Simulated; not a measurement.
# SiTe (hypothetical, F-43m): thermal expansion from first principles

Aim: the lattice, expansion, heat capacity and bulk modulus of SiTe (hypothetical) as it warms. The crystal structure is hypothetical: it was made by swapping elements on a known structure type.

Program: an electronic-structure code. Level of theory: DFT PBEsol, scalar-relativistic, plane waves, PAW. Results are calculated unless marked as measured.

### 1. Starting point

It takes space group F-43m (No. 216, cubic). The conventional cell has a = 6.694 Å, b = 6.694 Å, c = 6.694 Å, α = 90.00°, β = 90.00°, γ = 90.00°. Si has 4 Te at 2.90 Å nearest. Te has 4 Si at 2.90 Å nearest. Farther neighbours and most contacts between anions are not listed.

### 2. Probe on a coarse mesh

A cheap single point shows whether the cell is a metal or an insulator and how far it is from rest; that sets the k-mesh and the occupations of what follows.

The input, input.yaml:

```yaml
crystal:
  lattice:
    - [0.0, 3.34681, 3.34681]
    - [3.34681, 0.0, 3.34681]
    - [3.34681, 3.34681, 0.0]
  atoms:
    - { symbol: Si, position: [0.0, 0.0, 0.0] }
    - { symbol: Te, position: [0.75, 0.75, 0.75] }
kpoints:
  mp_grid: { grid: [6, 6, 6] }
hamiltonian:
  xc: pbesol
scf:
  occupations: { method: gaussian, width: 0.1 }
output:
  forces: true
  stress: true
  eigenvalues: true
```

Run with:

```
$ dft run input.yaml --threads 4 --pin off --max-ram 8192MiB --backend cpu --events-out ev --progress --plain --runs-dir out
```

Numbers of over 12 decimals in the logs are rounded to 6 here.

The program printed:

```text
Engine: dft, x86_64-unknown-linux-gnu
Pseudopotentials: kind: paw
Pseudopotential: Si, paw, valence charge 4, recommended cutoff 420 eV (normal), Si.paw
Pseudopotential: Te, paw, valence charge 16, recommended cutoff 420 eV (normal), Te.paw
Functional definition: PBEsol
  exchange = pbesol_x
  correlation = pbesol_c
Crystal: 2 atoms, lattice volume = 74.976 Å³
Basis set: ecut = 420 eV, 1459 PW (Γ), exchange–correlation on 64×64×64 points (8 copies of the dense FFT grid, shifted against one another)
Bands: 14, of which v1, the nominal top of the filled ones, is band 10 counted from 1 (9 counted from 0)
Symmetry: 24 space group operations
Space group: F-43m (ITA 216), of the structure as read, at distance tolerance 4.2e-5 Å
k-points: 16 of 216 (time reversal used)
Non-local potential: Si, projectors of the file, l = 0: 2, l = 1: 2, l = 2: 2
Non-local potential: Te, projectors of the file, l = 0: 2, l = 1: 2, l = 2: 2, l = 3: 2
PAW form: soft (Blöchl's): semilocal exchange-correlation on the pseudo side does not see the compensation charge
PAW frozen core: Si, regenerated for the run's functional, and the local potential with it (the file was generated under x = pbe(κ = 0.804, μ = 0.219515), c = pbe(β = 0.066725))
PAW frozen core: Te, regenerated for the run's functional, and the local potential with it (the file was generated under x = pbe(κ = 0.804, μ = 0.219515), c = pbe(β = 0.066725))
PAW one-centre angular grid: Si, 110 points (default); XC on 64 Gauss nodes
PAW one-centre angular grid: Te, 590 points (default); XC on 64 Gauss nodes
Initial density: superposition of atomic densities (neutral atoms: chi_scale 0, normalization atom), corrected by the library's trained network
Initial wavefunctions: pseudopotential atomic-orbital guess
Functional: x = pbesol(κ = 0.804, μ = 0.123457), c = pbesol(β = 0.046)
SCF iter   1: F=—  HF=-7521.731426 eV  |F-HF|=—  |Δ(HF+E_count)|=         —  Δρ=5.03e-3  dr2=4.97e-2  ethr=1.77e-3  ⟨swp⟩=6.2  Hψ=1417  notcnv=0
preconditioner: auto → Kerker (q_TF=auto, 2.189 Å⁻¹)  [metal: Δε(μ)=0.045 eV  Ē_g=8.100 eV  σ=0.100 eV  W_gap=0.25  n_scr=14 (ndim 8)  ℏωp=13.6 eV  f_vac=0.053  D(μ)=0.93/eV (n_scr^D=0)]
SCF iter   2: F=—  HF=-7521.720906 eV  |F-HF|=—  |Δ(HF+E_count)|=   1.05e-2  Δρ=2.16e-3  dr2=8.56e-3  ethr=2.48e-4  ⟨swp⟩=1.0  Hψ=352  notcnv=0
SCF iter   3: F=—  HF=-7521.718805 eV  |F-HF|=—  |Δ(HF+E_count)|=   2.10e-3  Δρ=4.22e-4  dr2=2.22e-4  ethr=4.28e-5  ⟨swp⟩=2.6  Hψ=293  notcnv=0
SCF iter   4: F=—  HF=-7521.718819 eV  |F-HF|=—  |Δ(HF+E_count)|=   1.37e-5  Δρ=2.17e-4  dr2=6.83e-5  ethr=1.11e-6  ⟨swp⟩=2.3  Hψ=313  notcnv=0
SCF iter   5: F=—  HF=-7521.718856 eV  |F-HF|=—  |Δ(HF+E_count)|=   3.78e-5  Δρ=7.42e-5  dr2=9.69e-6  ethr=3.42e-7  ⟨swp⟩=2.0  Hψ=275  notcnv=0
SCF iter   6: F=—  HF=-7521.718870 eV  |F-HF|=—  |Δ(HF+E_count)|=   1.34e-5  Δρ=2.02e-5  dr2=4.07e-7  ethr=4.84e-8  ⟨swp⟩=2.1  Hψ=297  notcnv=0
SCF iter   7: F=-7521.718871 eV  HF=-7521.718871 eV  |F-HF|=8.25e-8  |Δ(HF+E_count)|=   1.19e-6  Δρ=4.54e-6  dr2=2.21e-8  ethr=5.00e-10  ⟨swp⟩=7.1  Hψ=1092  notcnv=0
SCF 1 converged in 7 iterations: F = -7521.718871 eV  dr2 = 2.21e-8
  greatest PAW one-centre occupation: 0.998 electrons in one spin orbital (limit 2), on the Te atom at site 1 (counted from 0), in its partial waves of l = 2
SCF converged after 7 iterations
Free energy (F): -7521.718871 eV
Harris-Foulkes:  -7521.718871 eV  (|F-HF|=8.25e-8)
Internal energy: -7521.714151 eV  (E = F + TS)
E sigma→0 (E₀):  -7521.716511 eV
Entropy (-TS):   -0.004720 eV (-2.360 meV/atom)
Fermi energy:    4.703955 eV
--- Per-component energies (eV) ---
  E_band       = -328.631013
  E_kinetic    = 214.730004
  E_local      = -1758.788836  (includes V_loc(G=0)·N_el)
  E_nonlocal   = -281.258976
  E_hartree    = 1012.638305
  E_xc         = -175.370254
  E_vxc        = -147.221763  (∫ρ·V_xc dr)
  E_paw        = -5082.267418  (= ΣΔE_a)
  E_vpaw       = -381.367786  (= ΣTr[D̂ρ^β])
  E_aug_tail   = -0.000169  (compensation charges beyond the density's cutoff)
  E_ewald      = -1451.803183
  E_core_change = 0.406376  (= ΣΔE_core)
  E_smearing   = -0.004720  (= −TS)
  E_closure    = 0.000000  (closes the sum)
  Σ components = -7521.718871   (vs F -7521.718871, Δ=0.00e0)
--- Forces (eV/Å), atoms counted from 1 ---
  atom   1  Si     0.00000000    -0.00000000     0.00000000
  atom   2  Te    -0.00000000     0.00000000     0.00000000
  max |Σ_I F_I| component: 1.37e-15 eV/Å
--- Stress (GPa, compression-positive) ---
       -2.688958      -0.000000      -0.000000
       -0.000000      -2.688958       0.000000
       -0.000000       0.000000      -2.688958
  P = ⅓ Tr σ = -2.6890 GPa (-26.890 kbar)
--- Band table (eV; the first three rows and the last of 16) ---
  k-point 0: bands = [... 6 lower, -0.0143, 2.4937, 2.4937, 2.4937, 5.3477, 5.3477, 5.3477, 8.9853]
  k-point 1: bands = [... 6 lower, -0.8572, 2.2943, 2.2943, 2.7402, 5.6715, 5.6715, 5.7827, 9.7962]
  k-point 2: bands = [... 6 lower, -2.0983, 1.9856, 1.9856, 2.6258, 6.1258, 6.1258, 7.3237, 10.3962]
  k-point 15: bands = [... 6 lower, -3.0452, 0.7789, 0.8992, 4.7150, 5.3702, 7.6185, 7.8208, 10.4951]
```

The job ended after 1.7 s (4 threads of AMD EPYC 7R43, shared host; peak memory 0.4 GiB; 2.2 s of CPU time).

In the SCF lines HF is the Harris–Foulkes energy and dr2 the Hartree energy of the density residual, in eV; the loop may stop once dr2 is under the threshold and the program's other checks hold. Hψ counts applications of the Hamiltonian.

This step gave:

* pressure: -2.689 GPa
* volume per atom: 37.49 Å³
* gap on the k-mesh: 0 eV

The start is under -2.7 GPa at this level and looks like a metal on this mesh.

### 3. Relaxation

The vibrations must be taken about the equilibrium of this functional, not about the starting cell, so the structure is relaxed.

input.yaml, as its differences from that of step 2:

```diff
@@ -9,3 +9,3 @@
 kpoints:
-  mp_grid: { grid: [6, 6, 6] }
+  mp_grid: { grid: [12, 12, 12] }
 hamiltonian:
@@ -18 +18,6 @@
   eigenvalues: true
+relax:
+  adjacent_minimum: "off"
+  f_tol: 0.005
+  max_steps: 80
+  cell: { stress_tol: 0.05 }
```

The program printed:

```text
[...]
Crystal: 2 atoms, lattice volume = 74.976 Å³
Basis set: ecut = 420 eV, 1459 PW (Γ), exchange–correlation on 64×64×64 points (8 copies of the dense FFT grid, shifted against one another)
Bands: 14, of which v1, the nominal top of the filled ones, is band 10 counted from 1 (9 counted from 0)
Symmetry: 24 space group operations
[...]
k-points: 72 of 1728 (time reversal used)
[...]
SCF iter   1: F=—  HF=-7521.736941 eV  |F-HF|=—  |Δ(HF+E_count)|=         —  Δρ=4.91e-3  dr2=4.75e-2  ethr=1.77e-3  ⟨swp⟩=6.3  Hψ=6417  notcnv=0
[...]
SCF iter   6: F=-7521.724771 eV  HF=-7521.724771 eV  |F-HF|=5.00e-8  |Δ(HF+E_count)|=   1.05e-6  Δρ=6.51e-6  dr2=7.01e-8  ethr=5.00e-10  ⟨swp⟩=5.4  Hψ=5803  notcnv=0
SCF 1 converged in 6 iterations: F = -7521.724771 eV  dr2 = 7.01e-8
[...]
relax step   1: F+E_penalty+E_count = -7521.72477077 eV  Δ(F+E_penalty+E_count) = +0.000e0 eV  max|allowed force component| = 7.124e-16 eV/Å  Δτ_max = 0.0000 Å  P = -2.886 GPa  Ω = 74.976 Å³  (6 SCF iters, dr2 threshold 1.00e-7 eV, accepted)
Crystal: 2 atoms, lattice volume = 67.317 Å³
Basis set: ecut = 420 eV, 1363 PW (Γ), exchange–correlation on 64×64×64 points (8 copies of the dense FFT grid, shifted against one another)
[...]
iter 1 solved again at ethr=1.40e-4 eV; its pass at ethr=3.10e-3 eV (dr2=2.81e-2 eV) is discarded
[...]
SCF iter   6: F=-7521.808954 eV  HF=-7521.808954 eV  |F-HF|=1.91e-7  |Δ(HF+E_count)|=   2.40e-6  Δρ=1.12e-5  dr2=1.31e-7  ethr=1.00e-9  ⟨swp⟩=5.6  Hψ=5497  notcnv=0
SCF 2 converged in 6 iterations: F = -7521.808954 eV  dr2 = 1.31e-7
relax step   2: F+E_penalty+E_count = -7521.80895388 eV  Δ(F+E_penalty+E_count) = -8.418e-2 eV  max|allowed force component| = 6.661e-16 eV/Å  Δτ_max = 0.0000 Å  P = -0.357 GPa  Ω = 67.317 Å³  energy of the carried Pulay correction = +8.340e-4 eV  (6 SCF iters, dr2 threshold 2.00e-7 eV, accepted)
Crystal: 2 atoms, lattice volume = 66.359 Å³
Basis set: ecut = 420 eV, 1291 PW (Γ), exchange–correlation on 64×64×64 points (8 copies of the dense FFT grid, shifted against one another)
[...]
SCF iter   5: F=-7521.809951 eV  HF=-7521.809951 eV  |F-HF|=5.42e-8  |Δ(HF+E_count)|=   1.17e-7  Δρ=7.10e-6  dr2=6.83e-8  ethr=1.00e-9  ⟨swp⟩=6.6  Hψ=4914  notcnv=0
SCF 3 converged in 5 iterations: F = -7521.809951 eV  dr2 = 6.83e-8
relax step   3: F+E_penalty+E_count = -7521.80995092 eV  Δ(F+E_penalty+E_count) = -9.970e-4 eV  max|allowed force component| = 5.852e-16 eV/Å  Δτ_max = 0.0000 Å  P = +0.065 GPa  Ω = 66.359 Å³  energy of the carried Pulay correction = +9.447e-4 eV  (5 SCF iters, dr2 threshold 2.00e-7 eV, accepted)
[...]
relax step   4: F+E_penalty+E_count = -7521.80996322 eV  Δ(F+E_penalty+E_count) = -1.229e-5 eV  max|allowed force component| = 7.240e-16 eV/Å  Δτ_max = 0.0000 Å  P = -0.001 GPa  Ω = 66.505 Å³  energy of the carried Pulay correction = +9.278e-4 eV  (4 SCF iters, dr2 threshold 1.06e-8 eV, accepted)
[...]
SCF iter   6: F=-7521.809189 eV  HF=-7521.809189 eV  |F-HF|=4.55e-12  |Δ(HF+E_count)|=  1.82e-11  Δρ=6.69e-8  dr2=6.27e-12  ethr=1.00e-12  ⟨swp⟩=6.5  Hψ=4358  notcnv=0
SCF 5 converged in 6 iterations: F = -7521.809189 eV  dr2 = 6.27e-12
relax step   5: F+E_penalty+E_count = -7521.80918888 eV  Δ(F+E_penalty+E_count) = +7.743e-4 eV  max|allowed force component| = 8.119e-16 eV/Å  Δτ_max = 0.0000 Å  P = -0.008 GPa  Ω = 66.505 Å³  stress off target by 7.56e-3 GPa  SCF on the basis re-selected at this cell (its energy is not comparable with the rows above)  (6 SCF iters)
basis re-selected at this cell: Δ(F+E_penalty+E_count) = +7.743e-4 eV, ΔP = -0.007 GPa vs the last step (what re-selecting the basis moved, of the pressure what is left beyond the Pulay correction that the steps carried, after the strain that the cell walked since its last selection, with what the two solves' SCF thresholds leave and, on support functions, any second-order correction that the steps lacked; it is no m [...]
SCF converged after 6 iterations
Free energy (F): -7521.809189 eV
[...]
Internal energy: -7521.804096 eV  (E = F + TS)
E sigma→0 (E₀):  -7521.806642 eV
Entropy (-TS):   -0.005093 eV (-2.546 meV/atom)
Fermi energy:    5.986519 eV
[...]
--- Stress (GPa, compression-positive) ---
       -0.007556      -0.000000      -0.000000
       -0.000000      -0.007556       0.000000
       -0.000000       0.000000      -0.007556
  P = ⅓ Tr σ = -0.0076 GPa (-0.076 kbar)
--- Band table (eV; the first three rows and the last of 72) ---
  k-point 0: bands = [... 6 lower, 1.7438, 3.4642, 3.4642, 3.4642, 6.5057, 6.5057, 6.5057, 10.2602]
  k-point 1: bands = [... 6 lower, 1.3051, 3.3967, 3.3967, 3.7201, 6.6138, 6.6138, 6.6139, 10.5297]
  k-point 2: bands = [... 6 lower, 0.4716, 3.2328, 3.2328, 3.9727, 6.8765, 6.8765, 7.0638, 11.1604]
  k-point 71: bands = [... 6 lower, -2.2103, 1.3613, 1.5448, 6.6013, 7.3328, 8.1878, 8.6318, 12.0418]
--- Relaxed structure (4 steps of the walk, 4 accepted, 1 SCFs on fresh bases) ---
  F+E_penalty+E_count = -7521.80918888 eV   max|allowed force component| = 8.119e-16 eV/Å   (the final SCF, on the basis selected at the relaxed cell)
  cell:  # Å, volume = 66.5046 Å³
    - [0, 3.215688, 3.215688]
    - [3.215688, 0, 3.215688]
    - [3.215688, 3.215688, 0]
  atoms:
    - { symbol: Si, position: [0, 0, 0] }
    - { symbol: Te, position: [0.750000, 0.750000, 0.750000] }
```

It took 9.4 s on 4 threads; peak memory 0.5 GiB.

Step by step:

| step | energy less that of the first step (eV) | largest force component (eV/Å) | pressure (GPa) | volume (Å³) |
| --- | --- | --- | --- | --- |
| 1 | 0.0000 | 0.0000 | -2.89 | 74.98 |
| 2 | -0.0842 | 0.0000 | -0.36 | 67.32 |
| 3 | -0.0852 | 0.0000 | 0.06 | 66.36 |
| 4 | -0.0852 | 0.0000 | 0.00 | 66.50 |
| 5* | -0.0844 | 0.0000 | -0.01 | 66.50 |

Relaxation steps marked * repeat the geometry before them on a plane-wave basis chosen anew for their cell, so energy and pressure can jump there.

The run keeps the 24 symmetry operations that it works with, so distortions that break them were not tested.

```
conventional cell, symmetrised  before  after   change
                         a (Å)   6.694  6.431   -3.9 %
                         b (Å)   6.694  6.431   -3.9 %
                         c (Å)   6.694  6.431   -3.9 %
              volume (Å³/atom)   37.49  33.25  -11.3 %
```

Final coordinates:

```
Si Te
1.0
     0.00000    3.21569    3.21569
     3.21569    0.00000    3.21569
     3.21569    3.21569    0.00000
Si Te
1 1
Direct
  0.00000 0.00000 0.00000
  0.75000 0.75000 0.75000
```

This step gave:

| Item | Value |
| --- | --- |
| pressure | -0.007556 GPa |
| volume per atom | 33.25 Å³ |

The relaxation ends with a pressure of -0.01 GPa.

### 4. A second relaxation

The relaxation is run once more from where the first one ended, as the script does after a large change of volume or of the gap, with mesh and occupations reviewed.

input.yaml, as its differences from that of step 3:

```diff
@@ -2,5 +2,5 @@
   lattice:
-    - [0.0, 3.34681, 3.34681]
-    - [3.34681, 0.0, 3.34681]
-    - [3.34681, 3.34681, 0.0]
+    - [0.0, 3.2156877746, 3.2156877746]
+    - [3.2156877746, 0.0, 3.2156877746]
+    - [3.2156877746, 3.2156877746, 0.0]
   atoms:
```

The program printed:

```text
[...]
Crystal: 2 atoms, lattice volume = 66.505 Å³
Basis set: ecut = 420 eV, 1291 PW (Γ), exchange–correlation on 64×64×64 points (8 copies of the dense FFT grid, shifted against one another)
Bands: 14, of which v1, the nominal top of the filled ones, is band 10 counted from 1 (9 counted from 0)
Symmetry: 24 space group operations
[...]
k-points: 72 of 1728 (time reversal used)
[...]
k-point 71: bands = [... 6 lower, -2.2103, 1.3613, 1.5448, 6.6013, 7.3328, 8.1878, 8.6318, 12.0418]
--- Relaxed structure (1 steps of the walk, 1 accepted, 1 SCFs on fresh bases) ---
[...]
cell:  # Å, volume = 66.5046 Å³
    - [0.0, 3.2156877746, 3.2156877746]
    - [3.2156877746, 0.0, 3.2156877746]
    - [3.2156877746, 3.2156877746, 0.0]
  atoms:
    - { symbol: Si, position: [0.0, 0.0, 0.0] }
    - { symbol: Te, position: [0.75, 0.75, 0.75] }
[key lines of the parts left out:]
SCF converged after 5 iterations
Free energy (F): -7521.809189 eV
Fermi energy:    5.986517 eV
P = ⅓ Tr σ = -0.0076 GPa (-0.076 kbar)
```

Wall time 5.6 s (4 threads); peak memory 0.49 GiB; 16 s of CPU time.

Little changed from the start: no atom moved by 0.005 Å and no cell edge by 0.1 %.

This step gave:

```
pressure : -0.007558 GPa
```

### 5. Tight relaxation

The thresholds are tightened for a last relaxation ahead of the phonons, and where mesh or smearing change with them the cell follows.

input.yaml, the sections that differ from step 4:

```yaml
scf:
  occupations: { method: methfessel_paxton, width: 0.15 }
relax:
  adjacent_minimum: "off"
  f_tol: 0.001
  max_steps: 60
  cell: { stress_tol: 0.01 }
# crystal, kpoints, hamiltonian, output: as in step 4
```

The program printed:

```text
[...]
Crystal: 2 atoms, lattice volume = 66.505 Å³
Basis set: ecut = 420 eV, 1291 PW (Γ), exchange–correlation on 64×64×64 points (8 copies of the dense FFT grid, shifted against one another)
Bands: 14, of which v1, the nominal top of the filled ones, is band 10 counted from 1 (9 counted from 0)
Symmetry: 24 space group operations
[...]
k-points: 72 of 1728 (time reversal used)
[...]
k-point 71: bands = [... 6 lower, -2.2074, 1.3637, 1.5473, 6.6069, 7.3381, 8.1920, 8.6363, 12.0478]
--- Relaxed structure (2 steps of the walk, 2 accepted, 1 SCFs on fresh bases) ---
[...]
cell:  # Å, volume = 66.4759 Å³
    - [0, 3.215226, 3.215226]
    - [3.215226, 0, 3.215226]
    - [3.215226, 3.215226, 0]
  atoms:
    - { symbol: Si, position: [0, 0, 0] }
    - { symbol: Te, position: [0.750000, 0.750000, 0.750000] }
[key lines of the parts left out:]
SCF converged after 4 iterations
Free energy (F): -7521.806833 eV
Fermi energy:    5.991493 eV
P = ⅓ Tr σ = 0.0006 GPa (0.006 kbar)
```

The job ended after 5.8 s (4 threads; peak memory 0.46 GiB).

Little changed from the start: no atom moved by 0.005 Å and no cell edge by 0.1 %.

Numbers from this step:

* pressure: 6.00e-4 GPa
* volume per atom: 33.24 Å³

The residual pressure is 6.0e-4 GPa, small enough for phonons.

### 6. An input with a fault

This input was changed on purpose, to see how the program answers.

The input, input.yaml:

```yaml
crystal:
  lattice:
    - [0.0, 3.2152260102, 3.2152260102]
    - [3.2152260102, 0.0, 3.2152260102]
    - [3.2152260102, 3.2152260102, 0.0]
  atoms:
    - { symbol: Si, position: [0.0, 0.0, 0.0] }
    - { symbol: Te, position: [0.75, 0.75, 0.75] }
kpoints:
  mp_grid: { grid: [12, 12, 12] }
hamiltonian:
  xc: pbesol
scf:
  occupations: { method: methfessel_paxton, width: 0.15 }
  max_iter: 50
output:
  eigenvalues: true
phonons:
  method: dfpt
  qmesh: [4, 4, 4]
  amplitude: 0.01
  thermal_expansion: {}
```

The program printed:

```text
Error: invalid value for `phonons.amplitude`: set with method: dfpt — a finite-displacement knob (the displacement step); dfpt computes the analytic response in the run's own cell, with no displaced geometries; remove amplitude or use method: fd, without the keys that are dfpt's alone (method's entry in the input reference names them)
```

Elapsed: 0.05 s, on 4 threads; peak memory 0.042 GiB.

The input was rejected at the start.

The program's message: “Error: invalid value for `phonons.amplitude`: set with method: dfpt — a finite-displacement knob (the displacement step); dfpt computes the analytic response in the run's own cell, with no displaced g …”

The fault put into the input: a displacement amplitude under linear response.

(Continued in part 2 of 3.)

[Logs are printed without paths, hosts, clocks, repeated set-up lines and the standing remarks that a program may print on its own settings, such as how far it seeks lower states.]

[Hosts, paths, dates, database ids (printed as entryN), source tags and the programs' standing remarks are cut or masked in the printed files.]

[A step with changed settings may run another functional than the one named; its input shows which.]
